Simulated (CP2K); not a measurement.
# NEXAFS of N-methylacetamide from linear-response TDDFT

Aim: the absorption lines of gas-phase N-methylacetamide (C K edge), atom by atom, and how they depend on functional, basis and the core-level correction.

Calculated with CP2K 2026.2; linear-response TDDFT with core-valence separation, all-electron GAPW.

Most raw output is cut from this account.

### Step 1. Starting point

Bond lengths: C1–N2 1.441 Å, N2–C3 1.376 Å, C3–C4 1.505 Å, C3–O5 1.226 Å, C1–H6 1.093 Å, C1–H7 1.093 Å, C1–H8 1.092 Å, N2–H9 1.011 Å, C4–H10 1.093 Å, C4–H11 1.094 Å, C4–H12 1.094 Å. Angles: C1–N2–C3 120.8°, C1–N2–H9 118.2°, C3–N2–H9 118.7°, N2–C1–H6 110.4°, N2–C1–H7 108.6°, N2–C1–H8 108.6°, H6–C1–H7 109.5°, H6–C1–H8 110.0°, H7–C1–H8 109.8°, N2–C3–C4 114.1°, N2–C3–O5 123.8°, C4–C3–O5 122.1°, C3–C4–H10 109.1°, C3–C4–H11 111.6°.

### Step 2. Geometry

The start structure is a rough guess, built from the bonding pattern.

The input, run.inp:

```
&GLOBAL
  PROJECT mol
  RUN_TYPE GEO_OPT
  PRINT_LEVEL LOW
  PREFERRED_DIAG_LIBRARY SCALAPACK
&END GLOBAL
&MOTION
  &GEO_OPT
    OPTIMIZER BFGS
    MAX_ITER 60
    MAX_FORCE 6.0E-4
    MAX_DR 6.0E-3
    RMS_DR 3.0E-3
  &END GEO_OPT
&END MOTION
&FORCE_EVAL
  &DFT
    BASIS_SET_FILE_NAME BASIS_MOLOPT_UZH
    POTENTIAL_FILE_NAME POTENTIAL_UZH
    CHARGE 0
    &MGRID
      CUTOFF 320
      REL_CUTOFF 40
    &END MGRID
    &SCF
      EPS_SCF 1.0E-6
      MAX_SCF 60
    &END SCF
    &XC
      &XC_FUNCTIONAL PBE
      &END XC_FUNCTIONAL
    &END XC
  &END DFT
  &SUBSYS
    &CELL
      ABC 13 13 13
      PERIODIC XYZ
    &END CELL
    &TOPOLOGY
      &CENTER_COORDINATES
      &END CENTER_COORDINATES
    &END TOPOLOGY
    &COORD
      C     1.876500    0.111300    0.201200
      N     0.543400   -0.369000   -0.061400
      C    -0.533100    0.488400   -0.036700
      C    -1.863400   -0.189700   -0.227500
      O    -0.438600    1.698600    0.137800
      H     2.041600    1.069400   -0.298800
      H     1.996000    0.238300    1.280400
      H     2.591200   -0.629000   -0.165500
      H     0.373900   -1.364200   -0.001200
      H    -2.380500   -0.240300    0.734200
      H    -1.746300   -1.202000   -0.624200
      H    -2.460700    0.388100   -0.938300
    &END COORD
    &KIND C
      BASIS_SET TZV2P-MOLOPT-PBE-GTH-q4
      POTENTIAL GTH-PBE-q4
    &END KIND
    &KIND N
      BASIS_SET TZV2P-MOLOPT-PBE-GTH-q5
      POTENTIAL GTH-PBE-q5
    &END KIND
    &KIND O
      BASIS_SET TZV2P-MOLOPT-PBE-GTH-q6
      POTENTIAL GTH-PBE-q6
    &END KIND
    &KIND H
      BASIS_SET TZV2P-MOLOPT-PBE-GTH-q1
      POTENTIAL GTH-PBE-q1
    &END KIND
  &END SUBSYS
&END FORCE_EVAL
```

Command:

```console
OMP_NUM_THREADS=2 cp2k.psmp -i run.inp -o run.out
```

The job ended after 5.1 min (2 threads of Arm Neoverse V2, shared host; peak memory 1.2 GiB; 8.4 min of CPU time).

The optimisation converged. Bond lengths (Å): C1–N2 1.455, N2–C3 1.372, C3–C4 1.519, C3–O5 1.236, C–H 1.096 to 1.101, N–H 1.013.

### Step 3. C K edge, PBEh(45%), aug-cc-pVDZ

One atom of each bonding pattern is excited: C1 (bonded to N and 3 H), C3 (bonded to C, N and O) and C4 (bonded to C and 3 H).

The input, run.inp:

```
&GLOBAL
  PROJECT mol
  RUN_TYPE ENERGY
  PRINT_LEVEL LOW
  PREFERRED_DIAG_LIBRARY SCALAPACK
&END GLOBAL
&FORCE_EVAL
  &DFT
    BASIS_SET_FILE_NAME EMSL_BASIS_SETS
    POTENTIAL_FILE_NAME POTENTIAL
    AUTO_BASIS RI_XAS MEDIUM
    CHARGE 0
    &MGRID
      CUTOFF 300
      REL_CUTOFF 50
      NGRIDS 5
    &END MGRID
    &QS
      METHOD GAPW
    &END QS
    &POISSON
      PERIODIC NONE
      PSOLVER WAVELET
    &END POISSON
    &SCF
      SCF_GUESS ATOMIC
      EPS_SCF 1.0E-07
      MAX_SCF 60
    &END SCF
    &XC
      &XC_FUNCTIONAL
        &HYB_GGA_XC_PBEH
          _BETA 0.45
        &END HYB_GGA_XC_PBEH
      &END XC_FUNCTIONAL
      &HF
        FRACTION 0.45
        &MEMORY
          MAX_MEMORY 3600
        &END MEMORY
      &END HF
    &END XC
    &XAS_TDP
      &DONOR_STATES
        DEFINE_EXCITED BY_INDEX
        ATOM_LIST 1 3 4
        STATE_TYPES 1s 1s 1s
        N_SEARCH 5
        LOCALIZE
      &END DONOR_STATES
      TAMM_DANCOFF T
      N_EXCITED 30
      GRID C 150 200
      &KERNEL
        RI_REGION 3
        &XC_FUNCTIONAL
          &HYB_GGA_XC_PBEH
            _BETA 0.45
          &END HYB_GGA_XC_PBEH
        &END XC_FUNCTIONAL
        &EXACT_EXCHANGE
          FRACTION 0.45
        &END EXACT_EXCHANGE
      &END KERNEL
    &END XAS_TDP
    &LOCALIZE
    &END LOCALIZE
  &END DFT
  &SUBSYS
    &CELL
      ABC 14 14 14
      PERIODIC NONE
    &END CELL
    &TOPOLOGY
      &CENTER_COORDINATES
      &END CENTER_COORDINATES
    &END TOPOLOGY
    &COORD
      C     1.899389    0.053078    0.190531
      N     0.536249   -0.388949   -0.062597
      C    -0.523877    0.479541   -0.000900
      C    -1.896428   -0.142018   -0.196906
      O    -0.365353    1.687635    0.208398
      H     2.054539    1.028217   -0.286119
      H     2.101861    0.166738    1.266480
      H     2.600903   -0.675501   -0.231548
      H     0.354085   -1.378075   -0.184849
      H    -2.429274   -0.132887    0.763720
      H    -1.862438   -1.174357   -0.569115
      H    -2.469654    0.476578   -0.897095
    &END COORD
    &KIND C
      BASIS_SET aug-cc-pVDZ
      POTENTIAL ALL
    &END KIND
    &KIND N
      BASIS_SET aug-cc-pVDZ
      POTENTIAL ALL
    &END KIND
    &KIND O
      BASIS_SET aug-cc-pVDZ
      POTENTIAL ALL
    &END KIND
    &KIND H
      BASIS_SET aug-cc-pVDZ
      POTENTIAL ALL
    &END KIND
  &END SUBSYS
&END FORCE_EVAL
```

Elapsed: 76 s, on 2 threads; peak memory 2 GiB.

178 basis functions. The leading line of an atom is its first one with 35 % of the strongest within 2.5 eV of its lowest line over the strength cut. The first lines with a strength over 0.0015, states within 0.01 eV together:

```
                     atom  energy (eV)  states  strength, one atom
 C1 (bonded to N and 3 H)       284.41       1              0.0106
                                285.14       1              0.0077
                                285.38       1              0.0123
                                285.56       1              0.0115
                                285.80       1              0.0102
                                286.25       1              0.0093
                                286.54       1              0.0059
C3 (bonded to C, N and O)       283.32       1              0.0746
                                287.79       1              0.0016
                                288.46       1              0.0067
                                289.17       1              0.0040
                                289.26       1              0.0027
                                290.08       1              0.0026
                                290.15       1              0.0020
 C4 (bonded to C and 3 H)       283.78       1              0.0071
                                283.89       1              0.0047
                                284.60       1              0.0174
                                285.10       1              0.0077
                                285.21       1              0.0102
                                285.66       1              0.0022
                                285.97       1              0.0035
```

On this uncorrected scale the thresholds (GW2X ionisation energy less its shift, from the run below) lie at C1 286.7, C3 288.8 and C4 286.1 eV; lines above them are discretised continuum.

Broadened with Gaussians of full width 0.5 eV, alike atoms added (oscillator strength per eV; rows of zeros left out):

```
E (eV)    sum     C1     C3     C4
282.75  0.004  0.000  0.004  0.000
283.00  0.044  0.000  0.044  0.000
283.25  0.132  0.000  0.131  0.001
283.50  0.107  0.000  0.099  0.007
283.75  0.040  0.000  0.019  0.020
284.00  0.020  0.003  0.001  0.016
284.25  0.027  0.015  0.000  0.012
284.50  0.048  0.018  0.000  0.030
284.75  0.039  0.008  0.000  0.031
285.00  0.047  0.017  0.000  0.030
285.25  0.071  0.040  0.000  0.031
285.50  0.065  0.051  0.000  0.014
285.75  0.051  0.039  0.000  0.011
286.00  0.047  0.024  0.000  0.023
286.25  0.056  0.024  0.000  0.033
286.50  0.044  0.020  0.000  0.024
286.75  0.035  0.018  0.000  0.017
287.00  0.061  0.037  0.001  0.024
287.25  0.095  0.047  0.000  0.048
287.50  0.082  0.027  0.001  0.054
287.75  0.062  0.034  0.003  0.024
288.00  0.071  0.057  0.004  0.011
288.25  0.071  0.048  0.008  0.015
288.50  0.073  0.033  0.013  0.027
288.75  0.060  0.024  0.009  0.026
289.00  0.034  0.013  0.011  0.010
289.25  0.023  0.006  0.013  0.004
289.50  0.015  0.006  0.007  0.003
289.75  0.014  0.005  0.006  0.004
290.00  0.018  0.003  0.011  0.004
290.25  0.019  0.001  0.015  0.003
290.50  0.031  0.000  0.024  0.006
290.75  0.044  0.001  0.033  0.010
291.00  0.036  0.004  0.021  0.011
```

### Step 4. GW2X correction, C K edge

Changed: GW2X switched on. The orbitals of the earlier run with this functional and basis are copied in, so most of the SCF is skipped.

run.inp, as its differences from that of step 3:

```diff
@@ -25,3 +25,3 @@
     &SCF
-      SCF_GUESS ATOMIC
+      SCF_GUESS RESTART
       EPS_SCF 1.0E-07
@@ -64,2 +64,4 @@
       &END KERNEL
+      &GW2X
+      &END GW2X
     &END XAS_TDP
```

The job ended after 28 s (2 threads; peak memory 2.1 GiB; 47 s of CPU time).

The closing ENERGY line (-247.027 Ha) differs from the SCF total energy (-248.291 Ha); it is printed after the GW2X step and isn't used here.

Against PBEh(45%) in aug-cc-pVDZ, the leading lines move by +6.53 eV (C1, to 290.94), +6.47 eV (C3, to 289.79) and +6.45 eV (C4, to 290.23).

```
atom  GW2X shift (eV)  core ionisation energy (eV)  leading line (eV)  term value (eV)
  C1             6.54                       293.27             290.94             2.33
  C3             6.47                       295.27             289.79             5.48
  C4             6.45                       292.54             290.23             2.31
```

### Step 5. Another functional, C K edge

Changed: functional from PBEh(45%) to BHandHLYP.

run.inp, as its differences from that of step 3:

```diff
@@ -31,8 +31,7 @@
       &XC_FUNCTIONAL
-        &HYB_GGA_XC_PBEH
-          _BETA 0.45
-        &END HYB_GGA_XC_PBEH
+        &HYB_GGA_XC_BHANDHLYP
+        &END HYB_GGA_XC_BHANDHLYP
       &END XC_FUNCTIONAL
       &HF
-        FRACTION 0.45
+        FRACTION 0.5
         &MEMORY
@@ -56,8 +55,7 @@
         &XC_FUNCTIONAL
-          &HYB_GGA_XC_PBEH
-            _BETA 0.45
-          &END HYB_GGA_XC_PBEH
+          &HYB_GGA_XC_BHANDHLYP
+          &END HYB_GGA_XC_BHANDHLYP
         &END XC_FUNCTIONAL
         &EXACT_EXCHANGE
-          FRACTION 0.45
+          FRACTION 0.5
         &END EXACT_EXCHANGE
```

Elapsed: 78 s, on 2 threads; peak memory 2 GiB; 2.2 min of CPU time.

Against PBEh(45%) in aug-cc-pVDZ, the leading lines move by +1.85 eV (C1, to 286.26), +1.99 eV (C3, to 285.31) and +2.06 eV (C4, to 285.84); the strength of C1's goes from 0.0106 to 0.0111. The next line of C1 over the strength cut lies 1.20 eV higher, against 0.73.

### Step 6. GW2X on another functional, C K edge

Changed: functional from PBEh(45%) to BHandHLYP and GW2X switched on. The orbitals of the earlier run with this functional and basis are copied in, so most of the SCF is skipped.

run.inp, as its differences from that of step 3:

```diff
@@ -25,3 +25,3 @@
     &SCF
-      SCF_GUESS ATOMIC
+      SCF_GUESS RESTART
       EPS_SCF 1.0E-07
@@ -31,8 +31,7 @@
       &XC_FUNCTIONAL
-        &HYB_GGA_XC_PBEH
-          _BETA 0.45
-        &END HYB_GGA_XC_PBEH
+        &HYB_GGA_XC_BHANDHLYP
+        &END HYB_GGA_XC_BHANDHLYP
       &END XC_FUNCTIONAL
       &HF
-        FRACTION 0.45
+        FRACTION 0.5
         &MEMORY
@@ -56,10 +55,11 @@
         &XC_FUNCTIONAL
-          &HYB_GGA_XC_PBEH
-            _BETA 0.45
-          &END HYB_GGA_XC_PBEH
+          &HYB_GGA_XC_BHANDHLYP
+          &END HYB_GGA_XC_BHANDHLYP
         &END XC_FUNCTIONAL
         &EXACT_EXCHANGE
-          FRACTION 0.45
+          FRACTION 0.5
         &END EXACT_EXCHANGE
       &END KERNEL
+      &GW2X
+      &END GW2X
     &END XAS_TDP
```

The job ended after 27 s (2 threads; peak memory 2.1 GiB; 47 s of CPU time).

The closing ENERGY line (-247.027 Ha) differs from the SCF total energy (-248.408 Ha); it is printed after the GW2X step and isn't used here.

Against PBEh(45%) in aug-cc-pVDZ, the leading lines move by +5.93 eV (C1, to 290.34), +6.04 eV (C3, to 289.36) and +6.06 eV (C4, to 289.84). The next line of C1 over the strength cut lies 1.20 eV higher, against 0.73.

```
atom  GW2X shift (eV)  core ionisation energy (eV)  leading line (eV)  term value (eV)
  C1             4.08                       293.31             290.34             2.97
  C3             4.05                       295.42             289.36             6.06
  C4             4.00                       292.59             289.84             2.75
```

### Step 7. Another basis, C K edge

Changed: basis from aug-cc-pVDZ to 6-31G*.

run.inp, as its differences from that of step 3:

```diff
@@ -92,3 +92,3 @@
     &KIND C
-      BASIS_SET aug-cc-pVDZ
+      BASIS_SET 6-31G*
       POTENTIAL ALL
@@ -96,3 +96,3 @@
     &KIND N
-      BASIS_SET aug-cc-pVDZ
+      BASIS_SET 6-31G*
       POTENTIAL ALL
@@ -100,3 +100,3 @@
     &KIND O
-      BASIS_SET aug-cc-pVDZ
+      BASIS_SET 6-31G*
       POTENTIAL ALL
@@ -104,3 +104,3 @@
     &KIND H
-      BASIS_SET aug-cc-pVDZ
+      BASIS_SET 6-31G*
       POTENTIAL ALL
```

The job ended after 42 s (2 threads; peak memory 1.5 GiB).

Against PBEh(45%) in aug-cc-pVDZ, the leading lines move by +1.12 eV (C1, to 285.53) and +0.12 eV (C3, to 283.44); the strength of C1's goes from 0.0106 to 0.0317, so the two may not be the same state. For C4 the rule picks another line of the list in the two runs, so no shift is given. The next line of C1 over the strength cut lies 0.09 eV higher, against 0.73.

```
                     atom  energy (eV)  states  strength, one atom
 C1 (bonded to N and 3 H)       285.53       1              0.0317
                                285.62       1              0.0092
                                286.39       1              0.0439
                                286.92       1              0.0064
C3 (bonded to C, N and O)       283.44       1              0.0741
                                288.65       1              0.0048
                                289.84       1              0.0110
                                290.43       1              0.0253
 C4 (bonded to C and 3 H)       284.01       1              0.0041
                                285.03       1              0.0276
                                285.67       1              0.0303
                                286.44       1              0.0436
```

### Step 8. Full TDDFT, C K edge

Changed: the Tamm–Dancoff approximation dropped. The orbitals of the earlier run with this functional and basis are copied in, so most of the SCF is skipped.

run.inp, as its differences from that of step 3:

```diff
@@ -25,3 +25,3 @@
     &SCF
-      SCF_GUESS ATOMIC
+      SCF_GUESS RESTART
       EPS_SCF 1.0E-07
@@ -50,3 +50,3 @@
       &END DONOR_STATES
-      TAMM_DANCOFF T
+      TAMM_DANCOFF F
       N_EXCITED 30
```

Wall time 25 s (2 threads); peak memory 2 GiB.

Against PBEh(45%) in aug-cc-pVDZ, the leading lines move by 0.00 eV (C1, to 284.41), 0.00 eV (C3, to 283.32) and -0.01 eV (C4, to 283.77).

### Step 9. A changed run, C K edge

In this try the input is made faulty on purpose, to show what that does.

run.inp, as its differences from that of step 3:

```diff
@@ -27,3 +27,3 @@
       EPS_SCF 1.0E-07
-      MAX_SCF 60
+      MAX_SCF 3
     &END SCF
```

Run time: 21 s. Hardware: 2 threads; peak memory 1.9 GiB.

The fault put into the input: the SCF is cut at three steps.

### Step 10. The C K edge level by level

```
           level  exact exchange (%)  C1 (eV)  C3 (eV)  C4 (eV)
       PBEh(45%)                  45   284.41   283.32   283.78
       BHandHLYP                  50   286.26   285.31   285.84
PBEh(45%) + GW2X                  45   290.94   289.79   290.23
BHandHLYP + GW2X                  50   290.34   289.36   289.84
```

Leading lines.

### Step 11. Outcome

```
C 1s ionisation energy, PBEh(45%) + GW2X  : C1 293.27, C3 295.27 and C4 292.54 eV
C K edge, leading lines, PBEh(45%) + GW2X : C1 290.94 eV, C3 289.79 eV and C4 290.23 eV
```

What this shows: With GW2X the ionisation energy of C1 follows the functional less (293.27 and 293.31 eV) than the term value does (2.33 and 2.97 eV). At the C K edge the leading line of C1 moves from 284.4 eV (PBEh(45%)) to 286.3 eV (BHandHLYP); with GW2X it lies at 290.9 eV (PBEh(45%)) and 290.3 eV (BHandHLYP). At PBEh(45%) + GW2X the leading lines run from C3 (bonded to C, N and O) to C1 (bonded to N and 3 H) over 1.15 eV. Lines are vertical, at one geometry, with no vibrational structure. GW2X ionisation energies and lines can be off by 1 to 2 eV either way, and a good line position may hide errors that cancel. These values hold no scalar relativity, about 0.1 eV for C 1s. Rydberg lines, and the discretised continuum above threshold, depend on the basis and the box.

[Logs are printed without paths, hosts, clocks, repeated set-up lines and the standing remarks that a program may print on its own settings, such as how far it seeks lower states.]

[Hosts, paths, dates, database ids (printed as entryN), source tags and the programs' standing remarks are cut or masked in the printed files.]
